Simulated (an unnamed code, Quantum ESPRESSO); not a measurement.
# Os(0001), 4 layers against a metal electrode, part 3 of 7

Aim: potential against charge for Os(0001), 4 layers facing a metal electrode, and the capacitance that follows.

Quantum ESPRESSO 7.5; plane-wave DFT, PBEsol, GBRV ultrasoft pseudopotentials; geometry by the unnamed code with PAW datasets.

So far. Step 3 (SCF with pw.x: charge -0.0195 e): Inside the slab this potential holds the local part of the pseudopotentials, which can be repulsive at the nuclei; only its value in the vacuum has a meaning of its own. Step 3 (SCF with pw.x: charge -0.0195 e): Gauss's law asks for a slope of 180.95 q/A = -0.543 eV/Å in the gap; the run gives -0.545.

## Step 4: SCF with pw.x: charge -0.0098 e

The charge is stepped; where the run before has converged, its density is the start.

Input file q1.in:

```
&control
  prefix = 'q1'
  outdir = './out'
  pseudo_dir = './pseudo'
  calculation = 'scf'
  tprnfor = .true.
/
&system
  ibrav = 0
  nat = 4
  ntyp = 1
  ecutwfc = 40
  ecutrho = 200
  occupations = 'smearing'
  smearing = 'mv'
  degauss = 0.02
  assume_isolated = 'esm'
  esm_bc = 'bc3'
  tot_charge = -0.0098
/
&electrons
  conv_thr = 1e-08
  mixing_beta = 0.4
  electron_maxstep = 120
  mixing_mode = 'local-TF'
  startingpot = 'file'
/
ATOMIC_SPECIES
  Os  190.2300  os_pbesol_v1.2.uspp.F.UPF
CELL_PARAMETERS angstrom
  2.74000000001769 0.00000000000000 0.00000000000000
  1.37000000000884 2.37290960638468 0.00000000000000
  0.00000000000000 0.00000000000000 21.48969000000000
ATOMIC_POSITIONS crystal
  Os  0.666666666667 0.666666666667 -0.126903194644
  Os  0.000000000000 0.000000000000 -0.026239574144
  Os  0.666666666667 0.666666666667 0.074906673231
  Os  -0.000000000000 -0.000000000000 0.173437137200
K_POINTS automatic
  12 12 1 0 0 0
```

The run is started by

```sh
> cp -r out/q0.save out/q1.save
> OMP_NUM_THREADS=1 mpirun -n 4 pw.x -nk 4 -in q1.in > q1.out
```

Output:

```text
[banner, memory and clock lines left out]
Program PWSCF v.7.5 starts
[...]
Message from routine setup:
[...]
number of electrons       =        64.01
     number of Kohn-Sham states=           38
     kinetic-energy cutoff     =      40.0000  Ry
     charge density cutoff     =     200.0000  Ry
[...]
number of k points=    19  Marzari-Vanderbilt smearing, width (Ry)=  0.0200
[...]
Dense  grid:    45009 G-vectors     FFT dimensions: (  24,  24, 192)
[...]
The initial density is read from file :
[...]
negative rho (up, down):  4.965E-01 0.000E+00
     Starting wfcs are   52 randomized atomic wfcs
[...]
negative rho (up, down):  4.963E-01 0.000E+00
[...]
estimated scf accuracy    <       1.45849997 Ry
[...]
negative rho (up, down):  4.963E-01 0.000E+00
[...]
estimated scf accuracy    <       0.03629166 Ry
[...]
negative rho (up, down):  4.962E-01 0.000E+00
[...]
estimated scf accuracy    <       0.00427072 Ry
[...]
negative rho (up, down):  4.962E-01 0.000E+00
[...]
estimated scf accuracy    <       0.00733177 Ry
[...]
negative rho (up, down):  4.963E-01 0.000E+00
[...]
estimated scf accuracy    <       0.00231101 Ry
[...]
negative rho (up, down):  4.962E-01 0.000E+00
[...]
estimated scf accuracy    <       0.00092267 Ry
[...]
negative rho (up, down):  4.962E-01 0.000E+00
[...]
estimated scf accuracy    <       0.00333314 Ry
[...]
negative rho (up, down):  4.964E-01 0.000E+00
[...]
estimated scf accuracy    <       0.00131981 Ry
[...]
negative rho (up, down):  4.964E-01 0.000E+00
[...]
estimated scf accuracy    <       0.00029448 Ry
[...]
negative rho (up, down):  4.964E-01 0.000E+00
[...]
estimated scf accuracy    <       0.00001629 Ry
[...]
negative rho (up, down):  4.964E-01 0.000E+00
[...]
estimated scf accuracy    <       0.00009275 Ry
[...]
negative rho (up, down):  4.964E-01 0.000E+00
[...]
estimated scf accuracy    <       0.00003165 Ry
[...]
negative rho (up, down):  4.965E-01 0.000E+00
[...]
estimated scf accuracy    <       0.00000624 Ry
[...]
negative rho (up, down):  4.965E-01 0.000E+00
[...]
estimated scf accuracy    <       0.00000294 Ry
[...]
negative rho (up, down):  4.965E-01 0.000E+00
[...]
estimated scf accuracy    <       0.00001224 Ry
[...]
negative rho (up, down):  4.965E-01 0.000E+00
[...]
estimated scf accuracy    <       0.00000009 Ry
[...]
negative rho (up, down):  4.965E-01 0.000E+00
[...]
estimated scf accuracy    <       0.00000083 Ry
[...]
negative rho (up, down):  4.965E-01 0.000E+00
[...]
estimated scf accuracy    <       0.00000026 Ry
[...]
negative rho (up, down):  4.965E-01 0.000E+00
[...]
estimated scf accuracy    <       0.00000040 Ry
[...]
negative rho (up, down):  4.965E-01 0.000E+00
[...]
estimated scf accuracy    <       0.00000103 Ry
[...]
negative rho (up, down):  4.965E-01 0.000E+00
[...]
estimated scf accuracy    <       0.00000021 Ry
[...]
negative rho (up, down):  4.965E-01 0.000E+00
[...]
estimated scf accuracy    <       0.00000023 Ry
[...]
negative rho (up, down):  4.965E-01 0.000E+00
[...]
estimated scf accuracy    <       0.00000022 Ry
[...]
negative rho (up, down):  4.965E-01 0.000E+00
[...]
estimated scf accuracy    <       0.00000016 Ry
[...]
negative rho (up, down):  4.965E-01 0.000E+00
[...]
estimated scf accuracy    <       0.00000038 Ry
[...]
negative rho (up, down):  4.965E-01 0.000E+00
[...]
estimated scf accuracy    <       0.00000007 Ry
[...]
negative rho (up, down):  4.965E-01 0.000E+00
[...]
estimated scf accuracy    <       0.00000003 Ry
[...]
negative rho (up, down):  4.965E-01 0.000E+00
[...]
the Fermi energy is    -4.0603 ev
!    total energy              =    -794.07697344 Ry
     estimated scf accuracy    <          3.8E-09 Ry
     smearing contrib. (-TS)   =       0.00035583 Ry
     internal energy E=F+TS    =    -794.07732927 Ry
[...]
one-electron contribution =  -74032.38839878 Ry
     hartree contribution      =   36991.57933729 Ry
     xc contribution           =    -148.72321344 Ry
     ewald contribution        =   36395.45494567 Ry
     convergence has been achieved in  28 iterations
     negative rho (up, down):  4.965E-01 0.000E+00
[...]
Total force =     0.047648     Total SCF correction =     0.000592
[...]
```

Hardware: 4 MPI ranks of Arm Neoverse V2, shared host.

Numbers from this step:

* Fermi energy: -4.060 eV
* vacuum line at the lower end of the cell, over the Fermi level: 5.511 eV
* slope of the potential above: -0.2738 eV/Å
* vacuum line at the upper end of the cell, over the Fermi level: 4.060 eV

The electrode's potential over the Fermi level goes from 2.658 to 4.060 eV, the far face's from 5.498 to 5.511 eV.

## Step 5: Ground state

q2.in is the input of step 4 with these lines changed:

```diff
@@ -1,3 +1,3 @@
 &control
-  prefix = 'q1'
+  prefix = 'q2'
   outdir = './out'
@@ -18,3 +18,3 @@
   esm_bc = 'bc3'
-  tot_charge = -0.0098
+  tot_charge = 0.0
 /
```

The run is started by

```sh
> cp -r out/q1.save out/q2.save
> OMP_NUM_THREADS=1 mpirun -n 4 pw.x -nk 4 -in q2.in > q2.out
```

Output:

```text
[banner, memory and clock lines left out]
Program PWSCF v.7.5 starts
[...]
Message from routine setup:
[...]
number of electrons       =        64.00
     number of Kohn-Sham states=           38
     kinetic-energy cutoff     =      40.0000  Ry
     charge density cutoff     =     200.0000  Ry
[...]
number of k points=    19  Marzari-Vanderbilt smearing, width (Ry)=  0.0200
[...]
Dense  grid:    45009 G-vectors     FFT dimensions: (  24,  24, 192)
[...]
The initial density is read from file :
[...]
negative rho (up, down):  4.965E-01 0.000E+00
     Starting wfcs are   52 randomized atomic wfcs
[...]
negative rho (up, down):  4.963E-01 0.000E+00
[...]
estimated scf accuracy    <       1.47112805 Ry
[...]
negative rho (up, down):  4.963E-01 0.000E+00
[...]
estimated scf accuracy    <       0.03466533 Ry
[...]
negative rho (up, down):  4.962E-01 0.000E+00
[...]
estimated scf accuracy    <       0.00394468 Ry
[...]
negative rho (up, down):  4.962E-01 0.000E+00
[...]
estimated scf accuracy    <       0.00825777 Ry
[...]
negative rho (up, down):  4.963E-01 0.000E+00
[...]
estimated scf accuracy    <       0.00238409 Ry
[...]
negative rho (up, down):  4.962E-01 0.000E+00
[...]
estimated scf accuracy    <       0.00093956 Ry
[...]
negative rho (up, down):  4.962E-01 0.000E+00
[...]
estimated scf accuracy    <       0.00289660 Ry
[...]
negative rho (up, down):  4.963E-01 0.000E+00
[...]
estimated scf accuracy    <       0.00114985 Ry
[...]
negative rho (up, down):  4.963E-01 0.000E+00
[...]
estimated scf accuracy    <       0.00032719 Ry
[...]
negative rho (up, down):  4.964E-01 0.000E+00
[...]
estimated scf accuracy    <       0.00001436 Ry
[...]
negative rho (up, down):  4.964E-01 0.000E+00
[...]
estimated scf accuracy    <       0.00007774 Ry
[...]
negative rho (up, down):  4.964E-01 0.000E+00
[...]
estimated scf accuracy    <       0.00002099 Ry
[...]
negative rho (up, down):  4.964E-01 0.000E+00
[...]
estimated scf accuracy    <       0.00000381 Ry
[...]
negative rho (up, down):  4.965E-01 0.000E+00
[...]
estimated scf accuracy    <       0.00000436 Ry
[...]
negative rho (up, down):  4.965E-01 0.000E+00
[...]
estimated scf accuracy    <       0.00000304 Ry
[...]
negative rho (up, down):  4.965E-01 0.000E+00
[...]
estimated scf accuracy    <       0.00000950 Ry
[...]
negative rho (up, down):  4.965E-01 0.000E+00
[...]
estimated scf accuracy    <       0.00001258 Ry
[...]
negative rho (up, down):  4.965E-01 0.000E+00
[...]
estimated scf accuracy    <       0.00000278 Ry
[...]
negative rho (up, down):  4.965E-01 0.000E+00
[...]
estimated scf accuracy    <       0.00000063 Ry
[...]
negative rho (up, down):  4.965E-01 0.000E+00
[...]
estimated scf accuracy    <       0.00000062 Ry
[...]
negative rho (up, down):  4.965E-01 0.000E+00
[...]
estimated scf accuracy    <       0.00000065 Ry
[...]
negative rho (up, down):  4.965E-01 0.000E+00
[...]
estimated scf accuracy    <       0.00000034 Ry
[...]
negative rho (up, down):  4.965E-01 0.000E+00
[...]
estimated scf accuracy    <       0.00000064 Ry
[...]
negative rho (up, down):  4.965E-01 0.000E+00
[...]
estimated scf accuracy    <       0.00000169 Ry
[...]
negative rho (up, down):  4.965E-01 0.000E+00
[...]
estimated scf accuracy    <       0.00000176 Ry
[...]
negative rho (up, down):  4.965E-01 0.000E+00
[...]
estimated scf accuracy    <       0.00000090 Ry
[...]
negative rho (up, down):  4.965E-01 0.000E+00
[...]
estimated scf accuracy    <       0.00000073 Ry
[...]
negative rho (up, down):  4.965E-01 0.000E+00
[...]
estimated scf accuracy    <       0.00000003 Ry
[...]
negative rho (up, down):  4.965E-01 0.000E+00
[...]
estimated scf accuracy    <       0.00000002 Ry
[...]
negative rho (up, down):  4.965E-01 0.000E+00
[...]
estimated scf accuracy    <       0.00000002 Ry
[...]
negative rho (up, down):  4.965E-01 0.000E+00
[...]
the Fermi energy is    -5.4901 ev
!    total energy              =    -794.07352544 Ry
     estimated scf accuracy    <          8.3E-09 Ry
     smearing contrib. (-TS)   =       0.00037536 Ry
     internal energy E=F+TS    =    -794.07390080 Ry
[...]
one-electron contribution =  -74025.65037601 Ry
     hartree contribution      =   36984.84039380 Ry
     xc contribution           =    -148.71886426 Ry
     ewald contribution        =   36395.45494567 Ry
     convergence has been achieved in  31 iterations
     negative rho (up, down):  4.965E-01 0.000E+00
[...]
Total force =     0.048238     Total SCF correction =     0.000955
[...]
```

This step gave:

- Fermi energy: -5.490 eV
- vacuum line at the lower end of the cell, over the Fermi level: 5.507 eV
- slope of the potential above: -5.15e-5 eV/Å
- vacuum line at the upper end of the cell, over the Fermi level: 5.490 eV

The run needed 31 iterations to bring the estimated error under 1e-08 Ry.

The electrode's potential over the Fermi level goes from 4.060 to 5.490 eV, the far face's from 5.511 to 5.507 eV.

## Step 6: SCF with pw.x: charge 0.0098 e

q3.in is the input of step 5 with these lines changed:

```diff
@@ -1,3 +1,3 @@
 &control
-  prefix = 'q2'
+  prefix = 'q3'
   outdir = './out'
@@ -18,3 +18,3 @@
   esm_bc = 'bc3'
-  tot_charge = 0.0
+  tot_charge = 0.0098
 /
```

The run is started by

```sh
> cp -r out/q2.save out/q3.save
> OMP_NUM_THREADS=1 mpirun -n 4 pw.x -nk 4 -in q3.in > q3.out
```

Output:

```text
[banner, memory and clock lines left out]
Program PWSCF v.7.5 starts
[...]
Message from routine setup:
[...]
number of electrons       =        63.99
     number of Kohn-Sham states=           38
     kinetic-energy cutoff     =      40.0000  Ry
     charge density cutoff     =     200.0000  Ry
[...]
number of k points=    19  Marzari-Vanderbilt smearing, width (Ry)=  0.0200
[...]
Dense  grid:    45009 G-vectors     FFT dimensions: (  24,  24, 192)
[...]
The initial density is read from file :
[...]
negative rho (up, down):  4.964E-01 0.000E+00
     Starting wfcs are   52 randomized atomic wfcs
[...]
negative rho (up, down):  4.963E-01 0.000E+00
[...]
estimated scf accuracy    <       1.48517293 Ry
[...]
negative rho (up, down):  4.963E-01 0.000E+00
[...]
estimated scf accuracy    <       0.03432378 Ry
[...]
negative rho (up, down):  4.962E-01 0.000E+00
[...]
estimated scf accuracy    <       0.00399483 Ry
[...]
negative rho (up, down):  4.962E-01 0.000E+00
[...]
estimated scf accuracy    <       0.00739814 Ry
[...]
negative rho (up, down):  4.962E-01 0.000E+00
[...]
estimated scf accuracy    <       0.00238907 Ry
[...]
negative rho (up, down):  4.962E-01 0.000E+00
[...]
estimated scf accuracy    <       0.00083382 Ry
[...]
negative rho (up, down):  4.962E-01 0.000E+00
[...]
estimated scf accuracy    <       0.00275250 Ry
[...]
negative rho (up, down):  4.963E-01 0.000E+00
[...]
estimated scf accuracy    <       0.00144111 Ry
[...]
negative rho (up, down):  4.963E-01 0.000E+00
[...]
estimated scf accuracy    <       0.00034883 Ry
[...]
negative rho (up, down):  4.964E-01 0.000E+00
[...]
estimated scf accuracy    <       0.00001431 Ry
[...]
negative rho (up, down):  4.964E-01 0.000E+00
[...]
estimated scf accuracy    <       0.00017406 Ry
[...]
negative rho (up, down):  4.964E-01 0.000E+00
[...]
estimated scf accuracy    <       0.00004781 Ry
[...]
negative rho (up, down):  4.965E-01 0.000E+00
[...]
estimated scf accuracy    <       0.00000641 Ry
[...]
negative rho (up, down):  4.965E-01 0.000E+00
[...]
estimated scf accuracy    <       0.00001635 Ry
[...]
negative rho (up, down):  4.965E-01 0.000E+00
[...]
estimated scf accuracy    <       0.00000085 Ry
[...]
negative rho (up, down):  4.965E-01 0.000E+00
[...]
estimated scf accuracy    <       0.00000051 Ry
[...]
negative rho (up, down):  4.965E-01 0.000E+00
[...]
estimated scf accuracy    <       0.00000012 Ry
[...]
negative rho (up, down):  4.965E-01 0.000E+00
[...]
estimated scf accuracy    <       0.00000017 Ry
[...]
negative rho (up, down):  4.965E-01 0.000E+00
[...]
estimated scf accuracy    <       0.00000125 Ry
[...]
negative rho (up, down):  4.965E-01 0.000E+00
[...]
estimated scf accuracy    <       0.00000047 Ry
[...]
negative rho (up, down):  4.965E-01 0.000E+00
[...]
estimated scf accuracy    <       0.00000066 Ry
[...]
negative rho (up, down):  4.965E-01 0.000E+00
[...]
estimated scf accuracy    <       0.00000014 Ry
[...]
negative rho (up, down):  4.965E-01 0.000E+00
[...]
estimated scf accuracy    <       0.00000014 Ry
[...]
negative rho (up, down):  4.965E-01 0.000E+00
[...]
the Fermi energy is    -6.9315 ev
!    total energy              =    -794.06904855 Ry
     estimated scf accuracy    <          5.4E-09 Ry
     smearing contrib. (-TS)   =       0.00039448 Ry
     internal energy E=F+TS    =    -794.06944303 Ry
[...]
one-electron contribution =  -74018.85666497 Ry
     hartree contribution      =   36978.04665324 Ry
     xc contribution           =    -148.71437696 Ry
     ewald contribution        =   36395.45494567 Ry
     convergence has been achieved in  24 iterations
     negative rho (up, down):  4.965E-01 0.000E+00
[...]
Total force =     0.048479     Total SCF correction =     0.000870
[...]
```

Numbers from this step:

| Quantity | Value |
| --- | --- |
| Fermi energy | -6.931 eV |
| vacuum line at the lower end of the cell, over the Fermi level | 5.505 eV |
| slope of the potential above | 0.2737 eV/Å |
| vacuum line at the upper end of the cell, over the Fermi level | 6.932 eV |

The electrode's potential over the Fermi level goes from 5.490 to 6.932 eV, the far face's from 5.507 to 5.505 eV.

## Step 7: Ground state: charge 0.0195 e

q4.in is the input of step 6 with these lines changed:

```diff
@@ -1,3 +1,3 @@
 &control
-  prefix = 'q3'
+  prefix = 'q4'
   outdir = './out'
@@ -18,3 +18,3 @@
   esm_bc = 'bc3'
-  tot_charge = 0.0098
+  tot_charge = 0.0195
 /
```

The run is started by

```sh
> cp -r out/q3.save out/q4.save
> OMP_NUM_THREADS=1 mpirun -n 4 pw.x -nk 4 -in q4.in > q4.out
```

Output:

```text
[banner, memory and clock lines left out]
Program PWSCF v.7.5 starts
[...]
Message from routine setup:
[...]
number of electrons       =        63.98
     number of Kohn-Sham states=           38
     kinetic-energy cutoff     =      40.0000  Ry
     charge density cutoff     =     200.0000  Ry
[...]
number of k points=    19  Marzari-Vanderbilt smearing, width (Ry)=  0.0200
[...]
Dense  grid:    45009 G-vectors     FFT dimensions: (  24,  24, 192)
[...]
The initial density is read from file :
[...]
negative rho (up, down):  4.964E-01 0.000E+00
     Starting wfcs are   52 randomized atomic wfcs
[...]
negative rho (up, down):  4.962E-01 0.000E+00
[...]
estimated scf accuracy    <       1.47341778 Ry
[...]
negative rho (up, down):  4.963E-01 0.000E+00
[...]
estimated scf accuracy    <       0.03271849 Ry
[...]
negative rho (up, down):  4.961E-01 0.000E+00
[...]
estimated scf accuracy    <       0.00391692 Ry
[...]
negative rho (up, down):  4.962E-01 0.000E+00
[...]
estimated scf accuracy    <       0.00744683 Ry
[...]
negative rho (up, down):  4.962E-01 0.000E+00
[...]
estimated scf accuracy    <       0.00228126 Ry
[...]
negative rho (up, down):  4.962E-01 0.000E+00
[...]
estimated scf accuracy    <       0.00069634 Ry
[...]
negative rho (up, down):  4.962E-01 0.000E+00
[...]
estimated scf accuracy    <       0.00267507 Ry
[...]
negative rho (up, down):  4.963E-01 0.000E+00
[...]
estimated scf accuracy    <       0.00159669 Ry
[...]
negative rho (up, down):  4.963E-01 0.000E+00
[...]
estimated scf accuracy    <       0.00024801 Ry
[...]
negative rho (up, down):  4.964E-01 0.000E+00
[...]
estimated scf accuracy    <       0.00001175 Ry
[...]
negative rho (up, down):  4.964E-01 0.000E+00
[...]
estimated scf accuracy    <       0.00008779 Ry
[...]
negative rho (up, down):  4.964E-01 0.000E+00
[...]
estimated scf accuracy    <       0.00002315 Ry
[...]
negative rho (up, down):  4.965E-01 0.000E+00
[...]
estimated scf accuracy    <       0.00000605 Ry
[...]
negative rho (up, down):  4.965E-01 0.000E+00
[...]
estimated scf accuracy    <       0.00002055 Ry
[...]
negative rho (up, down):  4.965E-01 0.000E+00
[...]
estimated scf accuracy    <       0.00000583 Ry
[...]
negative rho (up, down):  4.965E-01 0.000E+00
[...]
estimated scf accuracy    <       0.00000229 Ry
[...]
negative rho (up, down):  4.965E-01 0.000E+00
[...]
estimated scf accuracy    <       0.00000202 Ry
[...]
negative rho (up, down):  4.965E-01 0.000E+00
[...]
estimated scf accuracy    <       0.00000232 Ry
[...]
negative rho (up, down):  4.965E-01 0.000E+00
[...]
estimated scf accuracy    <       0.00000012 Ry
[...]
negative rho (up, down):  4.965E-01 0.000E+00
[...]
estimated scf accuracy    <       0.00000078 Ry
[...]
negative rho (up, down):  4.965E-01 0.000E+00
[...]
estimated scf accuracy    <       0.00000093 Ry
[...]
negative rho (up, down):  4.965E-01 0.000E+00
[...]
estimated scf accuracy    <       0.00000087 Ry
[...]
negative rho (up, down):  4.965E-01 0.000E+00
[...]
estimated scf accuracy    <       0.00000074 Ry
[...]
negative rho (up, down):  4.965E-01 0.000E+00
[...]
estimated scf accuracy    <       0.00000078 Ry
[...]
negative rho (up, down):  4.965E-01 0.000E+00
[...]
estimated scf accuracy    <       0.00000091 Ry
[...]
negative rho (up, down):  4.965E-01 0.000E+00
[...]
estimated scf accuracy    <       0.00000040 Ry
[...]
negative rho (up, down):  4.965E-01 0.000E+00
[...]
estimated scf accuracy    <       0.00000051 Ry
[...]
negative rho (up, down):  4.965E-01 0.000E+00
[...]
estimated scf accuracy    <       0.00000055 Ry
[...]
negative rho (up, down):  4.965E-01 0.000E+00
[...]
estimated scf accuracy    <       0.00000014 Ry
[...]
negative rho (up, down):  4.965E-01 0.000E+00
[...]
estimated scf accuracy    <       0.00000022 Ry
[...]
negative rho (up, down):  4.965E-01 0.000E+00
[...]
estimated scf accuracy    <       0.00000004 Ry
[...]
negative rho (up, down):  4.965E-01 0.000E+00
[...]
estimated scf accuracy    <       0.00000004 Ry
[...]
negative rho (up, down):  4.965E-01 0.000E+00
[...]
estimated scf accuracy    <       0.00000002 Ry
[...]
negative rho (up, down):  4.965E-01 0.000E+00
[...]
the Fermi energy is    -8.3708 ev
!    total energy              =    -794.06359236 Ry
     estimated scf accuracy    <          4.7E-09 Ry
     smearing contrib. (-TS)   =       0.00041164 Ry
     internal energy E=F+TS    =    -794.06400400 Ry
[...]
one-electron contribution =  -74012.09772723 Ry
     hartree contribution      =   36971.28866602 Ry
     xc contribution           =    -148.70988846 Ry
     ewald contribution        =   36395.45494567 Ry
     convergence has been achieved in  34 iterations
     negative rho (up, down):  4.965E-01 0.000E+00
[...]
Total force =     0.048440     Total SCF correction =     0.000774
[...]
```

Read from the output:

- Fermi energy: -8.371 eV
- vacuum line at the lower end of the cell, over the Fermi level: 5.513 eV
- slope of the potential above: 0.5446 eV/Å
- vacuum line at the upper end of the cell, over the Fermi level: 8.372 eV

The electrode's potential over the Fermi level goes from 6.932 to 8.372 eV, the far face's from 5.505 to 5.513 eV.

[end of part 3 of 7]

[Logs are printed without paths, hosts, clocks, repeated set-up lines and the standing remarks that a program may print on its own settings, such as how far it seeks lower states.]

[Hosts, paths, dates, database ids (printed as entryN), source tags and the programs' standing remarks are cut or masked in the printed files.]

[Maps of the electrostatic potential energy from the unnamed code leave out the sawtooth potential of an applied field or a dipole correction, so their vacuum need not be flat; planar profiles and work functions include it.]
